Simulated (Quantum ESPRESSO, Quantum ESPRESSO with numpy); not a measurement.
# Carriers in Na3SBr (invented, antiperovskite type), part 6 of 6

Wanted: the gap, valleys, effective masses and constant-relaxation-time transport of Na3SBr (invented, antiperovskite type).

Quantum ESPRESSO 7.5; DFT LDA, scalar-relativistic, plane waves, GBRV ultrasoft pseudopotentials.

So far. Step 6 (Bands along a path): The path shows a direct gap of 2.40 eV (valence top at Γ, conduction bottom at Γ). Step 7 (Effective masses): The refined gap is 2.403 eV, within a few meV of the value on the ground-state mesh. The valence top is threefold here, which spin–orbit coupling would split.

### 8. Transport from the interpolated bands (continued)

Rigid bands, constant relaxation time; rows that the mesh does not resolve are left out; x, y and z agree. Transport, by row, the first 40 of 47 rows:

| T (K) | doping (cm^-3, + holes) | mu - E_VBM (eV) | S x (uV/K) | sigma/tau x (1/(Ω m s)) | kappa_e/tau x (W/(m K s)) | S² sigma/tau x (W/(m K² s)) | R_H, B along z (cm³/C) | Lorenz number (1e-8 V²/K²) | conductivity mass (m_e) | minority/majority carriers | mean S with tau ~ 1/DOS (uV/K) |
| --- | --- | --- | --- | --- | --- | --- | --- | --- | --- | --- | --- |
| 300 | -1.00e21 | 3.313 | -11.5 | 5.48e19 | 3.98e14 | 7.23e9 | -0.00619 | 2.42 | 0.515 | 7.80e-57 | -1.2 |
| 300 | -3.00e20 | 2.872 | -22.8 | 2.09e19 | 1.52e14 | 1.08e10 | -0.0208 | 2.43 | 0.405 | 6.70e-49 | -8.7 |
| 300 | -1.00e20 | 2.646 | -43.6 | 7.97e18 | 5.64e13 | 1.51e10 | -0.0625 | 2.36 | 0.353 | 1.20e-44 | -19.4 |
| 300 | -3.00e19 | 2.514 | -88.6 | 2.60e18 | 1.71e13 | 2.05e10 | -0.209 | 2.19 | 0.325 | 6.90e-42 | -61.8 |
| 300 | -1.00e19 | 2.448 | -154.2 | 8.98e17 | 5.47e12 | 2.14e10 | -0.63 | 2.03 | 0.314 | 2.70e-40 | -117.3 |
| 300 | -3.00e18 | 2.402 | -244.3 | 2.74e17 | 1.58e12 | 1.64e10 | -2.1 | 1.92 | 0.308 | 5.20e-39 | -201.7 |
| 300 | -1.00e18 | 2.369 | -334.7 | 9.21e16 | 5.20e11 | 1.03e10 | -6.29 | 1.88 | 0.306 | 5.60e-38 | -289.9 |
| 300 | -1.00e17 | 2.308 | -531.1 | 9.24e15 | 5.16e10 | 2.61e9 | -62.9 | 1.86 | 0.305 | 6.00e-36 | -485.2 |
| 300 | 1.00e17 | 0.2111 | 925.5 | 8.53e14 | 5.27e9 | 7.31e8 | 106 | 2.06 | 3.3 | 6.10e-36 | 856.8 |
| 300 | 1.00e18 | 0.1515 | 727.1 | 8.53e15 | 5.27e10 | 4.51e9 | 10.6 | 2.06 | 3.3 | 6.10e-38 | 658.4 |
| 300 | 3.00e18 | 0.1231 | 632.5 | 2.56e16 | 1.58e11 | 1.02e10 | 3.53 | 2.06 | 3.3 | 6.70e-39 | 563.8 |
| 300 | 1.00e19 | 0.0918 | 529 | 8.52e16 | 5.27e11 | 2.38e10 | 1.06 | 2.06 | 3.31 | 6.00e-40 | 460.3 |
| 300 | 3.00e19 | 0.0629 | 434.9 | 2.55e17 | 1.58e12 | 4.83e10 | 0.352 | 2.07 | 3.31 | 6.60e-41 | 366.4 |
| 300 | 1.00e20 | 0.0302 | 333.5 | 8.46e17 | 5.30e12 | 9.41e10 | 0.105 | 2.09 | 3.33 | 5.60e-42 | 265.2 |
| 300 | 3.00e20 | -0.0026 | 245.2 | 2.50e18 | 1.61e13 | 1.50e11 | 0.0347 | 2.14 | 3.38 | 5.20e-43 | 177.1 |
| 300 | 1.00e21 | -0.0473 | 161.9 | 7.92e18 | 5.42e13 | 2.08e11 | 0.00995 | 2.28 | 3.56 | 2.80e-44 | 91.6 |
| 600 | -1.00e21 | 3.308 | -22.5 | 5.44e19 | 7.85e14 | 2.74e10 | -0.00621 | 2.4 | 0.518 | 2.10e-28 | -3.4 |
| 600 | -3.00e20 | 2.866 | -45.7 | 2.07e19 | 2.92e14 | 4.33e10 | -0.0208 | 2.35 | 0.408 | 3.70e-24 | -18.7 |
| 600 | -1.00e20 | 2.636 | -84.8 | 7.83e18 | 1.03e14 | 5.64e10 | -0.0626 | 2.2 | 0.36 | 9.50e-22 | -46.6 |
| 600 | -3.00e19 | 2.493 | -154.6 | 2.52e18 | 3.04e13 | 6.02e10 | -0.209 | 2.01 | 0.335 | 5.10e-20 | -113.4 |
| 600 | -1.00e19 | 2.409 | -236.1 | 8.62e17 | 9.91e12 | 4.80e10 | -0.629 | 1.92 | 0.327 | 7.70e-19 | -191.1 |
| 600 | -3.00e18 | 2.336 | -334.7 | 2.61e17 | 2.94e12 | 2.93e10 | -2.1 | 1.87 | 0.324 | 1.00e-17 | -287.5 |
| 600 | -1.00e18 | 2.277 | -427.8 | 8.74e16 | 9.75e11 | 1.60e10 | -6.3 | 1.86 | 0.323 | 9.90e-17 | -379.9 |
| 600 | -1.00e17 | 2.156 | -625.5 | 8.75e15 | 9.73e10 | 3.42e9 | -63 | 1.85 | 0.322 | 1.00e-14 | -577.3 |
| 600 | 1.00e17 | 0.4904 | 1043 | 7.02e14 | 7.27e9 | 7.63e8 | 84.6 | 1.73 | 4.02 | 1.00e-14 | 965.2 |
| 600 | 1.00e18 | 0.3714 | 844.2 | 7.02e15 | 7.27e10 | 5.00e9 | 8.46 | 1.73 | 4.02 | 1.00e-16 | 766.8 |
| 600 | 3.00e18 | 0.3145 | 749.5 | 2.10e16 | 2.18e11 | 1.18e10 | 2.82 | 1.73 | 4.02 | 1.10e-17 | 672.2 |
| 600 | 1.00e19 | 0.2522 | 645.9 | 7.01e16 | 7.27e11 | 2.93e10 | 0.845 | 1.73 | 4.02 | 1.00e-18 | 568.5 |
| 600 | 3.00e19 | 0.1952 | 551.4 | 2.10e17 | 2.18e12 | 6.39e10 | 0.281 | 1.73 | 4.02 | 1.10e-19 | 474.1 |
| 600 | 1.00e20 | 0.1322 | 448.4 | 6.99e17 | 7.23e12 | 1.40e11 | 0.0838 | 1.72 | 4.03 | 1.00e-20 | 371.5 |
| 600 | 3.00e20 | 0.0734 | 355.8 | 2.08e18 | 2.14e13 | 2.63e11 | 0.0275 | 1.72 | 4.07 | 1.10e-21 | 279.8 |
| 600 | 1.00e21 | 0.0045 | 258.4 | 6.74e18 | 6.87e13 | 4.50e11 | 0.00775 | 1.7 | 4.18 | 8.50e-23 | 186.3 |
| 900 | -3.00e20 | 2.856 | -67.7 | 2.04e19 | 4.14e14 | 9.36e10 | -0.0209 | 2.25 | 0.414 | 9.70e-16 | -30 |
| 900 | -1.00e20 | 2.618 | -120.4 | 7.64e18 | 1.43e14 | 1.11e11 | -0.0628 | 2.08 | 0.369 | 6.20e-14 | -73 |
| 900 | -3.00e19 | 2.457 | -201.9 | 2.43e18 | 4.23e13 | 9.90e10 | -0.21 | 1.94 | 0.348 | 1.60e-12 | -152.2 |
| 900 | -1.00e19 | 2.351 | -288.9 | 8.25e17 | 1.40e13 | 6.89e10 | -0.63 | 1.88 | 0.341 | 2.00e-11 | -237.6 |
| 900 | -3.00e18 | 2.249 | -389.7 | 2.50e17 | 4.17e12 | 3.79e10 | -2.1 | 1.86 | 0.339 | 2.40e-10 | -337.6 |
| 900 | -1.00e18 | 2.162 | -483.6 | 8.33e16 | 1.39e12 | 1.95e10 | -6.3 | 1.85 | 0.338 | 2.20e-9 | -431.2 |
| 900 | -1.00e17 | 1.982 | -681.6 | 8.34e15 | 1.39e11 | 3.88e9 | -63 | 1.85 | 0.338 | 2.30e-7 | -629.1 |
| 900 | 1.00e17 | 0.7954 | 1091 | 6.02e14 | 6.81e9 | 7.16e8 | 65.4 | 1.26 | 4.68 | 2.30e-7 | 1040 |

Mean of the diagonal. Seebeck coefficient against p-type doping:

| p-type doping (cm^-3) | 300 K (μV/K) | 600 K (μV/K) | 900 K (μV/K) |
| --- | --- | --- | --- |
| 1.0e17 | 926 | 1043 | 1091 |
| 1.0e18 | 727 | 844 | 892 |
| 3.0e18 | 632 | 750 | 798 |
| 1.0e19 | 529 | 646 | 694 |
| 3.0e19 | 435 | 551 | 599 |
| 1.0e20 | 334 | 448 | 496 |
| 3.0e20 | 245 | 356 | 402 |
| 1.0e21 | 162 | 258 | 300 |

The density of states has structure finer than the step of the table below, so its rows give means over 0.2 eV, whole bins alone (the curve runs from -1.5 to 3.9 eV). Peaks (eV: height): -1.30: 9.69, -0.46: 13.2, -0.20: 23.9.

Table of density of states by energy, zero at the valence-band maximum; means over each step:

| energy (eV) | density of states (states/eV/cell) |
| --- | --- |
| -1.4 | 6.55 |
| -1.2 | 6.73 |
| -1.0 | 0.0437 |
| -0.8 | 0.985 |
| -0.6 | 5.12 |
| -0.4 | 9.17 |
| -0.2 | 13.2 |
| 0.0 | 1.44 |
| 0.2 | 0 |
| 0.4 | 0 |
| 0.6 | 0 |
| 0.8 | 0 |
| 1.0 | 0 |
| 1.2 | 0 |
| 1.4 | 0 |
| 1.6 | 0 |
| 1.8 | 0 |
| 2.0 | 0 |
| 2.2 | 0 |
| 2.4 | 0.0153 |
| 2.6 | 0.0750 |
| 2.8 | 0.127 |
| 3.0 | 0.185 |
| 3.2 | 0.241 |
| 3.4 | 0.319 |
| 3.6 | 0.412 |
| 3.8 | 0.528 |

Settings: bands on 10×10×10 points, 416 star functions (5 a point), sums on 70×70×70; no shift of the gap.

The thermal density-of-states mass of electrons, 0.30 mₑ, agrees with 0.29 mₑ from the curvature and the valley count.

### 9. Results

* gap: 2.403 eV, direct
* valence-band maximum: Γ
* conduction-band minimum: Γ
* electron masses (mₑ): 0.292, 0.292, 0.292
* hole masses along [100], from the top branch down (mₑ): 2.91, 2.91, 0.426
* hole masses along [111], from the top branch down (mₑ): 3.43, 3.43, 0.407
* Seebeck coefficient at 300 K, n-type 1e19 cm⁻³ (x, y, z): -154, -154, -154 µV/K
* Seebeck coefficient at 300 K, p-type 1e19 cm⁻³ (x, y, z): 529, 529, 529 µV/K

**Reading.** Na3SBr (invented, antiperovskite type) has a direct gap of 2.40 eV at this level, from Γ to Γ, with conductivity masses of 0.29 mₑ (from the curvature) for electrons and 3.3 mₑ (thermal average) for holes. The conduction valley is nearly isotropic. The valence top is 3-fold degenerate, so holes have several branches whose masses depend on direction. Spin–orbit coupling, left out here, would split a branch off, which lowers the hole density of states and the p-type Seebeck coefficient. At 1e20 cm⁻³ and 300 K the power factor over τ is larger for holes, by a factor of 6.2; equal relaxation times are assumed, which favours heavy bands. Between 1e17 and 1e18 cm⁻³ the Seebeck coefficient of holes falls by 198 µV/K, the (k/e) ln 10 = 198 µV/K a decade of a non-degenerate gas. Semilocal functionals usually give gaps that are too small, and light masses that are too light along with them. Spin–orbit coupling is left out, which can shift and split bands of the heavier elements. The structure was built on a prototype and is not known to exist; its stability against other structures was not tested. A zone-centre mode is imaginary: this structure is unstable and would distort.

Wall times in the study that this comes from, which may hold more runs than are used here (Quantum ESPRESSO's pw.x, LDA, Na3SBr, 5 atoms, cutoff 45 Ry), all on 4 MPI ranks of Intel Xeon Platinum 8488C (Sapphire Rapids), shared host:

| run | k-mesh | dense mesh | runs | wall time |
| --- | --- | --- | --- | --- |
| SCF | 4×4×4 | – | 2 | 13 to 14 s each |
| cell relaxation | 4×4×4 | – | 1 | 2.2 min |
| states at fixed density | 10×10×10 | 10×10×10 | 1 | 21 s |
| bands at fixed density | – | – | 2 | 19 to 75 s each |

Each time is that of one step. Some steps read the files of earlier runs, which need not all be listed here.

[Hosts, paths, dates, database ids (printed as entryN), source tags and the programs' standing remarks are cut or masked in the printed files.]
